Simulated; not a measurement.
# Layer couplings, the 15R stacking and planar fault energies of silicon

## Problem

Silicon crystallises in the cubic 3C form, but its (111) double layers can also be stacked in other orders. The energy of a wrong stacking governs how far a dislocation splits into partials and how readily twins form during growth. A direct calculation of an isolated fault needs a large cell. Small periodic stackings may supply the same information through a few couplings between layers.

The energies below are static r2SCAN results from plane-wave PAW calculations, with cell and atoms relaxed. The 15R crystal is a computed test structure.

| quantity | symbol | value | unit | origin |
| --- | --- | --- | --- | --- |
| mean product of spins 1 apart in 15R (ABCBACABACBCACB) | $\langle\sigma\sigma_1\rangle$ | 0.2 | – | counted from the sequence |
| mean product of spins 2 apart in 15R (ABCBACABACBCACB) | $\langle\sigma\sigma_2\rangle$ | −0.6 | – | counted from the sequence |
| mean product of spins 3 apart in 15R (ABCBACABACBCACB) | $\langle\sigma\sigma_3\rangle$ | −0.6 | – | counted from the sequence |
| cubic lattice constant of 3C | $a_0$ | 5.444 | Å | computed [1] |

[1] Computed: unnamed code, plane waves, PAW, r2SCAN, cell and atoms relaxed.

Energies of a pair of atoms (one double layer in a 1×1 column) above the 3C stacking, and mean products of the layer spins (computed: unnamed code, plane waves, PAW, r2SCAN, cell and atoms relaxed):

| stacking | sequence | ⟨σσ₁⟩ | ⟨σσ₂⟩ | ⟨σσ₃⟩ | E (meV) |
| --- | --- | --- | --- | --- | --- |
| 3C | ABC | 1.000 | 1.000 | 1.000 | 0.00 |
| 2H | AB | −1.000 | 1.000 | −1.000 | 26.03 |
| 4H | ABCB | 0.000 | −1.000 | 0.000 | 8.89 |
| 6H | ABCACB | 0.333 | −0.333 | −1.000 | 5.19 |

(a) Express the stacking energy through couplings up to third neighbours and find them from 3C, 2H, 4H and 6H.

(b) Predict the energy of 15R, first with all three couplings and then from its share of hexagonal layers alone.

(c) Find the energies of an intrinsic fault, an extrinsic fault and a twin boundary in 3C.

(d) Decide what a full calculation of 15R tests, and how far the fault energies can be trusted.

## Solution

### Stacking as a chain of spins

Give a double layer the spin $\sigma=+1$ if the step from the layer below follows A→B→C→A, and $\sigma=-1$ if it goes the other way. Cubic stacking keeps the sign; 2H alternates it. Expanding the energy per layer in products of two spins, and stopping at third neighbours, gives the axial next-nearest-neighbour Ising model in its extended form:

$$E=J_0-J_1\langle\sigma\sigma_1\rangle-J_2\langle\sigma\sigma_2\rangle-J_3\langle\sigma\sigma_3\rangle .$$

Two approximations enter here: more distant pairs are dropped, and so are products of four spins. Setting $E=0$ for 3C fixes $J_0=J_1+J_2+J_3$. The other three stackings then give

$$E_{2H}=2J_1+2J_3,\qquad E_{4H}=J_1+2J_2+J_3,$$

$$E_{6H}=\tfrac23J_1+\tfrac43J_2+2J_3 .$$

Solving in turn,

$$J_2=\tfrac12\left(E_{4H}-\tfrac12E_{2H}\right)=\tfrac12\left(8.89-\tfrac{26.03}{2}\right)=-2.06\ \text{meV},$$

$$J_3=\tfrac34\left(E_{6H}-\tfrac13E_{2H}-\tfrac43J_2\right)=0.75\left(5.19-\tfrac{26.03}{3}+\tfrac{4\times2.06}{3}\right)=-0.555\ \text{meV},$$

$$J_1=\tfrac12E_{2H}-J_3=\tfrac{26.03}{2}+0.555=13.6\ \text{meV}.$$

The positive $J_1$ favours cubic stacking between neighbours. The negative $J_2$ and $J_3$ oppose it more weakly.

### Energy of 15R

The spins of 15R repeat as $++---$, which gives the mean products in the data table. Hence

$$E^*=J_1(1-0.2)+J_2(1+0.6)+J_3(1+0.6)$$

$$=10.88-3.296-0.888=6.70\ \text{meV}.$$

If only first neighbours mattered, the energy would be proportional to the share of hexagonal layers, $(1-\langle\sigma\sigma_1\rangle)/2$:

$$E^*_{\rm lin}=26.03\times\frac{1-0.2}{2}=10.4\ \text{meV}.$$

### Broken pairs at faults and twins

A pair that changes from parallel to antiparallel costs $2J_n$.

- An intrinsic fault turns one spin and breaks two pairs at each of the three distances.
- An extrinsic fault turns two adjacent spins and breaks two first-, four second- and four third-neighbour pairs.
- A twin turns every spin beyond a plane and breaks one, two and three pairs.

The area of the 1×1 column is

$$A=\frac{\sqrt3}{4}a_0^2=\frac{\sqrt3}{4}\times5.444^2=12.83\ \text{Å}^2 .$$

With 1 meV/Å² = 16.022 mJ/m²,

$$\gamma_{ISF}=\frac{4(J_1+J_2+J_3)}{A}=\frac{4(13.6-2.06-0.555)}{12.83}\times16.022=54.9\ \text{mJ/m}^2,$$

$$\gamma_{ESF}=\frac{4J_1+8J_2+8J_3}{A}=\frac{4\times13.6-8\times2.06-8\times0.555}{12.83}\times16.022=41.8\ \text{mJ/m}^2,$$

$$\gamma_T=\frac{2J_1+4J_2+6J_3}{A}=\frac{2\times13.6-4\times2.06-6\times0.555}{12.83}\times16.022=19.5\ \text{mJ/m}^2 .$$

An intrinsic fault is a pair of twin boundaries one layer apart, and an extrinsic fault a pair two layers apart. Two well-separated boundaries cost 2 × 19.5, or about 39 mJ/m², together, so in this model twin boundaries repel at short distance.

### What the 15R calculation tests

| quantity | model | reference value | unit | model less reference |
| --- | --- | --- | --- | --- |
| energy of 15R, three couplings | 6.70 | 6.68 (a) | meV | +0.020 |
| energy of 15R, proportional to hexagonality | 10.4 | 6.68 (a) | meV | +3.72 |

(a) Full calculation, as in [1].

The three-coupling estimate agrees with the full calculation: the difference lies within the rounding of $J_1$, and well within the numerical noise of a few tenths of a meV between cells of different shape. The estimate from hexagonality is too high by 3.72 meV. The arithmetic shows why: most of the excess is the missing second-neighbour term, and $J_3$ accounts for roughly 0.4 meV.

The agreement is a narrower test than it looks. Inserting the expressions for $E_{4H}$ and $E_{6H}$ shows that the model's prediction is

$$E^*=\tfrac25E_{4H}+\tfrac35E_{6H},$$

an interpolation in which 2H plays no part. A fourth-neighbour coupling $J_4$ would not disturb it: the mean products four apart are $1$, $-\tfrac13$ and $\tfrac15$ in 4H, 6H and 15R, and these obey the same interpolation. The mean products of four successive spins have the same three values, so a four-spin coupling $K$ would also go unnoticed.

### Reliability of the fault energies

In terms of the fitted energies, the model gives

$$A\gamma_{ISF}=E_{2H}+2E_{4H},\quad A\gamma_{ESF}=2E_{4H}+3E_{6H},\quad A\gamma_T=3E_{6H}.$$

Noise of a few tenths of a meV in each energy therefore means an uncertainty of one or two mJ/m². The value of $J_3$ itself is much less secure, since the noise is a sizeable fraction of it.

The neglected couplings could matter most for the intrinsic fault. Both of their mean products equal 1 in 2H and 4H, so those energies contain no trace of them, yet turning one spin breaks two fourth-neighbour pairs and reverses four four-spin products. This would add $(4J_4+8K)/A$. A coupling of 0.1 meV would shift the result by about 0.5 mJ/m² if it is $J_4$, and by about 1 mJ/m² if it is $K$. A full calculation of 9R, whose bands are alternately two layers and one layer thick, lies roughly 0.5 meV below the three-coupling model, so the model is less accurate for single-layer bands than for 15R.

Each polytype was also relaxed to its own in-plane lattice constant, whereas a fault is held to that of its host. That constraint can only raise the polytype energies, and all of them enter with positive weights, so this effect makes the fault energies somewhat too low. Vibrations are left out, and they matter on this scale of energy at growth temperature. The 15R comparison is made within r2SCAN and does not test the functional against real silicon.

### Rule of thumb

Divide a silicon stacking into bands of equal spin. Relative to 3C, each band of two layers costs $2E_{4H}$, about 18 meV per 1×1 column, and each band of three or more costs $3E_{6H}$, about 16 meV. This follows because every band boundary breaks one, two and three pairs at the three distances, except that a band of two leaves two fewer third-neighbour pairs broken. The 15R result supports the rule for bands of two and three. A full calculation of 8H, which has bands of four, also agrees with it within the noise. For still longer bands the rule relies on the neglect of more distant couplings, and it does not apply to bands of a single layer, as in 2H or at an intrinsic fault.

Wall times in the study that this comes from, which may hold more runs than are used here (cell relaxation and bands, r2SCAN, Si, cutoff 600 eV), on shared hosts:

| atoms | k-mesh | hardware | wall time |
| --- | --- | --- | --- |
| 2 | 11×11×11 | 4 threads of Arm Neoverse V1 | 5.5 s |
| 16 | 10×10×2 | 4 threads of Arm Neoverse V1 | 1.9 min |
| 12 | 10×10×2 | 4 threads of Arm Neoverse V1 | 55 s |
| 10 | 10×10×10 | 4 threads of Arm Neoverse V1 | 2.6 min |
| 8 | 10×10×3 | 4 threads of Arm Neoverse V2 | 22 s |
| 6 | 10×10×10 | 4 threads of Arm Neoverse V1 | 50 s |
| 4 | 10×10×6 | 4 threads of Arm Neoverse V1 | 18 s |
